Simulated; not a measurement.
## How Pb(100) screens a field

Aim: image plane and induced charge of Pb(100).

Calculated with an electronic-structure code; plane-wave DFT, PBE, built-in PAW.

## Step 1: The starting structure

The cell holds 7 atoms: 7 Pb. Cell: a = 3.500 Å, b = 3.500 Å, c = 32.850 Å, α = 90.0°, β = 90.0°, γ = 90.0°. Vacuum lies along c.

## Step 2: Atoms held, field 0

A sawtooth potential applies the field, turning back in the middle of the vacuum. With the dipole correction the typed value is the field outside the slab. The induced dipole is small, so the SCF threshold is tight.

Contents of input.yaml:

```yaml
crystal:
  lattice:
    - [3.5001785669, 0.0, 0.0]
    - [0.0, 3.5001785669, 0.0]
    - [0.0, 0.0, 32.85]
  atoms:
    - { symbol: Pb, position: [0.0, 0.0, 0.2739726027] }
    - { symbol: Pb, position: [0.5, 0.5, 0.3493150685] }
    - { symbol: Pb, position: [0.0, 0.0, 0.4246575342] }
    - { symbol: Pb, position: [0.5, 0.5, 0.5] }
    - { symbol: Pb, position: [0.0, 0.0, 0.5753424658] }
    - { symbol: Pb, position: [0.5, 0.5, 0.6506849315] }
    - { symbol: Pb, position: [0.0, 0.0, 0.7260273973] }
kpoints:
  mp_grid: { grid: [14, 14, 1] }
hamiltonian:
  xc: pbe
scf:
  occupations: { method: fermi_dirac, width: 0.1 }
  convergence: { dr2_threshold: 1.0e-10 }
efield:
  axis: 3
  dipole_correction: true
  ramp_position: 0.97
  ramp_width: 0.06
  amplitude: 0
output:
  forces: true
  write_potential: true
  write_density: true
  volumetric_format: npy
```

Command:

```console
dft run input.yaml --threads 4 --pin off --max-ram 6144MiB --backend cpu --events-out ev --progress --plain --runs-dir out
```

Numbers of over 12 decimals in the logs are rounded to 6 here.

Log:

```text
Engine: dft, aarch64-unknown-linux-gnu
Pseudopotentials: kind: paw
Pseudopotential: Pb, paw, valence charge 14, recommended cutoff 420 eV (normal), Pb.paw
Functional definition: PBE
  parameter kappa = 0.804
  parameter beta = 0.066725
  exchange = pbe_x(kappa = kappa, mu = beta*pi^2/3)
  correlation = pbe_c(beta = beta)
Crystal: 7 atoms, lattice volume = 402.454 Å³
Basis set: ecut = 420 eV, 7841 PW (Γ), exchange–correlation on 48×48×450 points (8 copies of the dense FFT grid, shifted against one another)
Bands: 59, of which v1, the nominal top of the filled ones, is band 49 counted from 1 (48 counted from 0)
Symmetry: 8 space group operations
k-points: 36 of 196
Non-local potential: Pb, projectors of the file, l = 0: 2, l = 1: 2, l = 2: 2, l = 3: 2
PAW form: soft (Blöchl's): semilocal exchange-correlation on the pseudo side does not see the compensation charge
PAW one-centre angular grid: Pb, 590 points (default); XC on 64 Gauss nodes
Initial density: superposition of atomic densities (neutral atoms: chi_scale 0, normalization atom), corrected by the library's trained network
Initial wavefunctions: pseudopotential atomic-orbital guess
Functional: x = pbe(κ = 0.804, μ = 0.219515), c = pbe(β = 0.066725)
SCF iter   1: F=—  HF=-83344.387909 eV  |F-HF|=—  |Δ(HF+E_count)|=         —  Δρ=7.62e-4  dr2=2.89e-2  ethr=1.77e-3  p=0.000 e·Å  D=4.49e-14 V/Å  ΔV_dip=-0.00 eV  dr2_dipole=1.09e-7  V_vac-E_F(+/−)=3.65/3.65 eV  ⟨swp⟩=7.4  Hψ=8457  notcnv=0  defer=5
efield: sawtooth ramp at fractional position 0.9700 (set: `efield.ramp_position`, or a place that a band, a saddle search or an elastic batch's reference lends), width 0.0600; the density the first Hamiltonian is built on has a dipole p = 0.000 e·Å; the dipole correction subtracts the counter field D = 4.49e-14 V/Å, which shifts the + side's vacuum level by -0.00 eV against the − side's; the planar-averaged density in the ramp window peaks in size at 7.1e-6 e/Å³
preconditioner: auto → LDOS  [metal: Δε(μ)=0.001 eV  Ē_g=15.869 eV  σ=0.100 eV  W_gap=0.00  n_scr=74 (ndim 8)  ℏωp=18.3 eV  f_vac=0.435  D(μ)=4.33/eV (n_scr^D=14)  β→1.0]
SCF iter   2: F=—  HF=-83344.389484 eV  |F-HF|=—  |Δ(HF+E_count)|=   1.58e-3  Δρ=3.40e-4  dr2=8.41e-4  ethr=2.95e-5  p=0.000 e·Å  D=7.80e-6 V/Å  ΔV_dip=-0.00 eV  dr2_dipole=1.08e-7  V_vac-E_F(+/−)=3.72/3.72 eV  ⟨swp⟩=3.3  Hψ=4662  notcnv=0  defer=15
SCF iter   3: F=—  HF=-83344.389539 eV  |F-HF|=—  |Δ(HF+E_count)|=   5.47e-5  Δρ=2.79e-4  dr2=5.77e-4  ethr=8.58e-7  p=0.000 e·Å  D=7.59e-7 V/Å  ΔV_dip=-0.00 eV  dr2_dipole=4.39e-12  V_vac-E_F(+/−)=3.74/3.74 eV  ⟨swp⟩=2.0  Hψ=3963  notcnv=0  defer=15
SCF iter   4: F=—  HF=-83344.389400 eV  |F-HF|=—  |Δ(HF+E_count)|=   1.38e-4  Δρ=3.21e-5  dr2=5.14e-6  ethr=5.89e-7  p=0.000 e·Å  D=9.86e-7 V/Å  ΔV_dip=-0.00 eV  dr2_dipole=5.75e-10  V_vac-E_F(+/−)=3.74/3.74 eV  ⟨swp⟩=2.0  Hψ=3817  notcnv=0  defer=15
SCF iter   5: F=—  HF=-83344.389364 eV  |F-HF|=—  |Δ(HF+E_count)|=   3.64e-5  Δρ=1.29e-5  dr2=1.24e-6  ethr=5.25e-9  p=0.000 e·Å  D=3.61e-7 V/Å  ΔV_dip=-0.00 eV  dr2_dipole=7.44e-13  V_vac-E_F(+/−)=3.74/3.74 eV  ⟨swp⟩=2.3  Hψ=3961  notcnv=0  defer=15
SCF iter   6: F=—  HF=-83344.389364 eV  |F-HF|=—  |Δ(HF+E_count)|=   1.13e-7  Δρ=2.82e-6  dr2=8.51e-8  ethr=1.26e-9  p=0.000 e·Å  D=1.16e-7 V/Å  ΔV_dip=-0.00 eV  dr2_dipole=5.77e-12  V_vac-E_F(+/−)=3.74/3.74 eV  ⟨swp⟩=2.0  Hψ=3874  notcnv=0  defer=15
SCF iter   7: F=—  HF=-83344.389364 eV  |F-HF|=—  |Δ(HF+E_count)|=   2.86e-8  Δρ=7.45e-7  dr2=5.81e-9  ethr=8.68e-11  p=-0.000 e·Å  D=-7.62e-10 V/Å  ΔV_dip=0.00 eV  dr2_dipole=3.50e-13  V_vac-E_F(+/−)=3.74/3.74 eV  ⟨swp⟩=2.9  Hψ=4070  notcnv=0  defer=15
SCF iter   8: F=—  HF=-83344.389364 eV  |F-HF|=—  |Δ(HF+E_count)|=   1.30e-9  Δρ=2.61e-7  dr2=1.50e-9  ethr=5.93e-12  p=-0.000 e·Å  D=-9.15e-9 V/Å  ΔV_dip=0.00 eV  dr2_dipole=2.79e-15  V_vac-E_F(+/−)=3.74/3.74 eV  ⟨swp⟩=2.0  Hψ=3868  notcnv=0  defer=15
SCF iter   9: F=-83344.389364 eV  HF=-83344.389364 eV  |F-HF|=5.82e-11  |Δ(HF+E_count)|=  7.28e-11  Δρ=8.43e-8  dr2=5.80e-11  ethr=1.00e-12  p=-0.000 e·Å  D=-7.73e-9 V/Å  ΔV_dip=0.00 eV  dr2_dipole=5.10e-15  V_vac-E_F(+/−)=3.74/3.74 eV  ⟨swp⟩=11.5  Hψ=14864  notcnv=0
SCF 1 converged in 9 iterations: F = -83344.389364 eV  dr2 = 5.80e-11
  greatest PAW one-centre occupation: 0.978 electrons in one spin orbital (limit 2), on the Pb atom at site 6 (counted from 0), in its partial waves of l = 2
WARN: The output density's exchange-correlation potential varies sharply where the density is thin. Do not read a vacuum level from v_tot or v_xc, or from such a field of the output density. On a cell that repeats whose density bears no net charge and no dipole along the vacuum's axis use v_es (v_loc + v_h of the components); under efield.dipole_correction with no amplitude use v_es + v_field, which holds any externa [...]
SCF converged after 9 iterations
Free energy (F): -83344.389364 eV
Harris-Foulkes:  -83344.389364 eV  (|F-HF|=5.82e-11)
Internal energy: -83344.249786 eV  (E = F + TS)
E sigma→0 (E₀):  -83344.319575 eV
Entropy (-TS):   -0.139578 eV (-19.940 meV/atom)
Fermi energy:    4.041200 eV
Dipole field:    D = -0.000000 V/Å  (p = -0.000000 e·Å, saw-weighted, corrected)
Work function:   Φ+ = 3.7423 eV   Φ− = 3.7422 eV
Levels:          The Fermi level and band energies are counted from a zero that moves with the ramp; work functions are not
--- Per-component energies (eV) ---
  E_band       = -936.183664
  E_kinetic    = 2020.736792
  E_local      = -95196.362787  (includes V_loc(G=0)·N_el)
  E_nonlocal   = 2446.767989
  E_hartree    = 46530.659107
  E_xc         = -1544.169747
  E_vxc        = -925.664367  (∫ρ·V_xc dr)
  E_paw        = -72838.784751  (= ΣΔE_a)
  E_vpaw       = -2342.980346  (= ΣTr[D̂ρ^β])
  E_aug_tail   = 0.000345  (compensation charges beyond the density's cutoff)
  E_efield     = 0.000000  (sawtooth field / dipole correction)
  E_vefield    = 0.000000  (∫n·V_field dr)
  E_ewald      = 35236.903267
  E_smearing   = -0.139578  (= −TS)
  E_closure    = 0.000000  (closes the sum)
  Σ components = -83344.389364   (vs F -83344.389364, Δ=0.00e0)
--- Forces (eV/Å), atoms counted from 1 ---
  atom   1  Pb     0.00000000     0.00000000     0.07987157
  atom   2  Pb     0.00000000     0.00000000    -0.33771013
  atom   3  Pb     0.00000000     0.00000000     0.08882261
  atom   4  Pb    -0.00000000     0.00000000     0.00000001
  atom   5  Pb    -0.00000000     0.00000000    -0.08882261
  atom   6  Pb    -0.00000000     0.00000000     0.33771014
  atom   7  Pb     0.00000000     0.00000000    -0.07987157
  max |Σ_I F_I| component: 1.87e-8 eV/Å
--- Band table (eV; the first three rows and the last of 36) ---
  k-point 0: bands = [... 45 lower, 5.1961, 6.1975, 6.1975, 6.6162, 6.6162, 6.6292, 7.2842, 7.2842, ... 6 higher]
  k-point 1: bands = [... 45 lower, 4.9672, 5.6087, 6.1037, 6.2578, 6.2743, 6.6896, 6.8774, 7.3413, ... 6 higher]
  k-point 2: bands = [... 45 lower, 4.1623, 4.5815, 5.1109, 5.4415, 6.2114, 6.5022, 6.6281, 6.9068, ... 6 higher]
  k-point 35: bands = [... 45 lower, 1.2908, 1.9512, 1.9512, 2.7822, 2.7822, 3.7835, 3.7835, 4.4674, ... 6 higher]
```

Wall time 25 s (4 threads of Arm Neoverse V2, shared host); peak memory 1.1 GiB.

Numbers from this step:

| Quantity | Value |
| --- | --- |
| energy at zero smearing | -83344.3196 eV |
| work function, upper face | 3.742 eV |
| dipole along the normal | -1.68e-7 e·Å |

Running mean over 2.475 Å of the planar mean; the ramp of the sawtooth is left out. Table of electron's electrostatic potential energy less the Fermi level by z:

| z (Å) | electron's electrostatic potential energy less the Fermi level (eV) |
| --- | --- |
| 4 | 3.74 |
| 5 | 3.73 |
| 6 | 3.64 |
| 7 | 2.59 |
| 8 | -2.26 |
| 9 | -5.27 |
| 10 | -5.49 |
| 11 | -5.53 |
| 12 | -5.56 |
| 13 | -5.59 |
| 14 | -5.59 |
| 15 | -5.57 |
| 16 | -5.55 |
| 17 | -5.55 |
| 18 | -5.57 |
| 19 | -5.59 |
| 20 | -5.59 |
| 21 | -5.55 |
| 22 | -5.52 |
| 23 | -5.49 |
| 24 | -5.14 |
| 25 | -1.46 |
| 26 | 2.96 |
| 27 | 3.67 |
| 28 | 3.73 |
| 29 | 3.74 |

Force by atom:

| atom | x (eV/Å) | y (eV/Å) | z (eV/Å) | size |
| --- | --- | --- | --- | --- |
| Pb1 | 0.000 | 0.000 | 0.080 | 0.080 |
| Pb2 | 0.000 | 0.000 | -0.338 | 0.338 |
| Pb3 | 0.000 | 0.000 | 0.089 | 0.089 |
| Pb4 | 0.000 | 0.000 | 0.000 | 0.000 |
| Pb5 | 0.000 | 0.000 | -0.089 | 0.089 |
| Pb6 | 0.000 | 0.000 | 0.338 | 0.338 |
| Pb7 | 0.000 | 0.000 | -0.080 | 0.080 |

The work function of the upper face is 3.74 eV.

## Step 3: Single point, field 0.05 V/Å

Changes to input.yaml since step 2:

```diff
@@ -25,3 +25,3 @@
   ramp_width: 0.06
-  amplitude: 0
+  amplitude: 0.05
 output:
```

Log:

```text
[...]
Crystal: 7 atoms, lattice volume = 402.454 Å³
Basis set: ecut = 420 eV, 7841 PW (Γ), exchange–correlation on 48×48×450 points (8 copies of the dense FFT grid, shifted against one another)
Bands: 59, of which v1, the nominal top of the filled ones, is band 49 counted from 1 (48 counted from 0)
Symmetry: 8 space group operations
k-points: 36 of 196
[...]
k-point 0: bands = [... 45 lower, 5.1956, 6.1972, 6.1972, 6.6160, 6.6160, 6.6251, 7.2840, 7.2840, ... 6 higher]
  k-point 1: bands = [... 45 lower, 4.9668, 5.6085, 6.1033, 6.2567, 6.2740, 6.6894, 6.8749, 7.3186, ... 6 higher]
  k-point 2: bands = [... 45 lower, 4.1621, 4.5812, 5.1107, 5.4411, 6.2112, 6.5020, 6.6259, 6.9065, ... 6 higher]
  k-point 35: bands = [... 45 lower, 1.2906, 1.9510, 1.9510, 2.7820, 2.7820, 3.7833, 3.7833, 4.4672, ... 6 higher]
[key lines of the parts left out:]
SCF converged after 11 iterations
Free energy (F): -83344.390917 eV
Fermi energy:    4.040986 eV
Dipole field:    D = 0.027928 V/Å  (p = 0.062114 e·Å, saw-weighted, corrected)
```

Elapsed: 28 s, on 4 threads; peak memory 1.1 GiB; 1.8 min of CPU time.

The dipole is 0.0621 e·Å.

## Step 4: Atoms held, field -0.05 V/Å

Changes to input.yaml since step 3:

```diff
@@ -25,3 +25,3 @@
   ramp_width: 0.06
-  amplitude: 0.05
+  amplitude: -0.05
 output:
```

Log:

```text
[...]
Crystal: 7 atoms, lattice volume = 402.454 Å³
Basis set: ecut = 420 eV, 7841 PW (Γ), exchange–correlation on 48×48×450 points (8 copies of the dense FFT grid, shifted against one another)
Bands: 59, of which v1, the nominal top of the filled ones, is band 49 counted from 1 (48 counted from 0)
Symmetry: 8 space group operations
k-points: 36 of 196
[...]
k-point 0: bands = [... 45 lower, 5.1956, 6.1972, 6.1972, 6.6160, 6.6160, 6.6251, 7.2840, 7.2840, ... 6 higher]
  k-point 1: bands = [... 45 lower, 4.9668, 5.6085, 6.1033, 6.2567, 6.2740, 6.6894, 6.8749, 7.3186, ... 6 higher]
  k-point 2: bands = [... 45 lower, 4.1621, 4.5812, 5.1107, 5.4411, 6.2112, 6.5020, 6.6259, 6.9065, ... 6 higher]
  k-point 35: bands = [... 45 lower, 1.2906, 1.9510, 1.9510, 2.7820, 2.7820, 3.7833, 3.7833, 4.4672, ... 6 higher]
[key lines of the parts left out:]
SCF converged after 11 iterations
Free energy (F): -83344.390917 eV
Fermi energy:    4.040986 eV
Dipole field:    D = -0.027928 V/Å  (p = -0.062114 e·Å, saw-weighted, corrected)
```

Run time: 28 s. Hardware: 4 threads; peak memory 1 GiB; 1.8 min of CPU time.

The dipole is -0.0621 e·Å.

## Step 5: Single point, field 0.1 V/Å

Changes to input.yaml since step 4:

```diff
@@ -25,3 +25,3 @@
   ramp_width: 0.06
-  amplitude: -0.05
+  amplitude: 0.1
 output:
```

Log:

```text
[...]
Crystal: 7 atoms, lattice volume = 402.454 Å³
Basis set: ecut = 420 eV, 7841 PW (Γ), exchange–correlation on 48×48×450 points (8 copies of the dense FFT grid, shifted against one another)
Bands: 59, of which v1, the nominal top of the filled ones, is band 49 counted from 1 (48 counted from 0)
Symmetry: 8 space group operations
k-points: 36 of 196
[...]
k-point 0: bands = [... 45 lower, 5.1941, 6.1966, 6.1966, 6.6121, 6.6154, 6.6154, 7.2834, 7.2834, ... 6 higher]
  k-point 1: bands = [... 45 lower, 4.9657, 5.6078, 6.1021, 6.2534, 6.2734, 6.6887, 6.8667, 7.2586, ... 6 higher]
  k-point 2: bands = [... 45 lower, 4.1614, 4.5805, 5.1100, 5.4399, 6.2104, 6.5014, 6.6192, 6.9059, ... 6 higher]
  k-point 35: bands = [... 45 lower, 1.2900, 1.9504, 1.9504, 2.7814, 2.7814, 3.7827, 3.7827, 4.4665, ... 6 higher]
[key lines of the parts left out:]
SCF converged after 11 iterations
Free energy (F): -83344.395575 eV
Fermi energy:    4.040356 eV
Dipole field:    D = 0.055859 V/Å  (p = 0.124235 e·Å, saw-weighted, corrected)
```

Elapsed: 28 s, on 4 threads; peak memory 1.1 GiB.

The dipole is 0.124 e·Å.

## Step 6: Atoms held, field -0.1 V/Å

Changes to input.yaml since step 5:

```diff
@@ -25,3 +25,3 @@
   ramp_width: 0.06
-  amplitude: 0.1
+  amplitude: -0.1
 output:
```

Log:

```text
[...]
Crystal: 7 atoms, lattice volume = 402.454 Å³
Basis set: ecut = 420 eV, 7841 PW (Γ), exchange–correlation on 48×48×450 points (8 copies of the dense FFT grid, shifted against one another)
Bands: 59, of which v1, the nominal top of the filled ones, is band 49 counted from 1 (48 counted from 0)
Symmetry: 8 space group operations
k-points: 36 of 196
[...]
k-point 0: bands = [... 45 lower, 5.1941, 6.1966, 6.1966, 6.6121, 6.6154, 6.6154, 7.2834, 7.2834, ... 6 higher]
  k-point 1: bands = [... 45 lower, 4.9657, 5.6078, 6.1021, 6.2534, 6.2734, 6.6887, 6.8667, 7.2586, ... 6 higher]
  k-point 2: bands = [... 45 lower, 4.1614, 4.5805, 5.1100, 5.4399, 6.2104, 6.5014, 6.6192, 6.9059, ... 6 higher]
  k-point 35: bands = [... 45 lower, 1.2900, 1.9504, 1.9504, 2.7814, 2.7814, 3.7827, 3.7827, 4.4665, ... 6 higher]
[key lines of the parts left out:]
SCF converged after 11 iterations
Free energy (F): -83344.395575 eV
Fermi energy:    4.040356 eV
Dipole field:    D = -0.055859 V/Å  (p = -0.124235 e·Å, saw-weighted, corrected)
```

The job ended after 28 s (4 threads; peak memory 1.1 GiB; 1.8 min of CPU time).

The dipole is -0.124 e·Å.

## Step 7: Atoms held, field 0.2 V/Å

Changes to input.yaml since step 6:

```diff
@@ -25,3 +25,3 @@
   ramp_width: 0.06
-  amplitude: -0.1
+  amplitude: 0.2
 output:
```

Log:

```text
[...]
Crystal: 7 atoms, lattice volume = 402.454 Å³
Basis set: ecut = 420 eV, 7841 PW (Γ), exchange–correlation on 48×48×450 points (8 copies of the dense FFT grid, shifted against one another)
Bands: 59, of which v1, the nominal top of the filled ones, is band 49 counted from 1 (48 counted from 0)
Symmetry: 8 space group operations
k-points: 36 of 196
[...]
k-point 0: bands = [... 45 lower, 5.1880, 6.1941, 6.1941, 6.5485, 6.6129, 6.6129, 7.0884, 7.2809, ... 6 higher]
  k-point 1: bands = [... 45 lower, 4.9613, 5.6051, 6.0969, 6.2382, 6.2709, 6.6862, 6.8147, 7.0883, ... 6 higher]
  k-point 2: bands = [... 45 lower, 4.1586, 4.5778, 5.1073, 5.4352, 6.2072, 6.4988, 6.5875, 6.9034, ... 6 higher]
  k-point 35: bands = [... 45 lower, 1.2874, 1.9479, 1.9479, 2.7789, 2.7789, 3.7802, 3.7802, 4.4640, ... 6 higher]
[key lines of the parts left out:]
SCF converged after 11 iterations
Free energy (F): -83344.414213 eV
Fermi energy:    4.037820 eV
Dipole field:    D = 0.111745 V/Å  (p = 0.248532 e·Å, saw-weighted, corrected)
```

The job ended after 28 s (4 threads; peak memory 1.1 GiB).

The dipole is 0.249 e·Å.

## Step 8: Atoms held, field -0.2 V/Å

Changes to input.yaml since step 7:

```diff
@@ -25,3 +25,3 @@
   ramp_width: 0.06
-  amplitude: 0.2
+  amplitude: -0.2
 output:
```

Log:

```text
[...]
Crystal: 7 atoms, lattice volume = 402.454 Å³
Basis set: ecut = 420 eV, 7841 PW (Γ), exchange–correlation on 48×48×450 points (8 copies of the dense FFT grid, shifted against one another)
Bands: 59, of which v1, the nominal top of the filled ones, is band 49 counted from 1 (48 counted from 0)
Symmetry: 8 space group operations
k-points: 36 of 196
[...]
k-point 0: bands = [... 45 lower, 5.1880, 6.1941, 6.1941, 6.5485, 6.6129, 6.6129, 7.0884, 7.2809, ... 6 higher]
  k-point 1: bands = [... 45 lower, 4.9613, 5.6051, 6.0969, 6.2382, 6.2709, 6.6862, 6.8147, 7.0883, ... 6 higher]
  k-point 2: bands = [... 45 lower, 4.1586, 4.5778, 5.1073, 5.4352, 6.2072, 6.4988, 6.5875, 6.9034, ... 6 higher]
  k-point 35: bands = [... 45 lower, 1.2874, 1.9479, 1.9479, 2.7789, 2.7789, 3.7802, 3.7802, 4.4640, ... 6 higher]
[key lines of the parts left out:]
SCF converged after 11 iterations
Free energy (F): -83344.414213 eV
Fermi energy:    4.037820 eV
Dipole field:    D = -0.111745 V/Å  (p = -0.248532 e·Å, saw-weighted, corrected)
```

The job ended after 28 s (4 threads; peak memory 1.1 GiB).

The dipole is -0.249 e·Å.

(Continued in part 2 of 2.)

[Logs are printed without paths, hosts, clocks, repeated set-up lines and the standing remarks that a program may print on its own settings, such as how far it seeks lower states.]

[Hosts, paths, dates, database ids (printed as entryN), source tags and the programs' standing remarks are cut or masked in the printed files.]

[Maps of the electrostatic potential energy from the program leave out the sawtooth potential of an applied field or a dipole correction, so their vacuum need not be flat; planar profiles and work functions include it.]
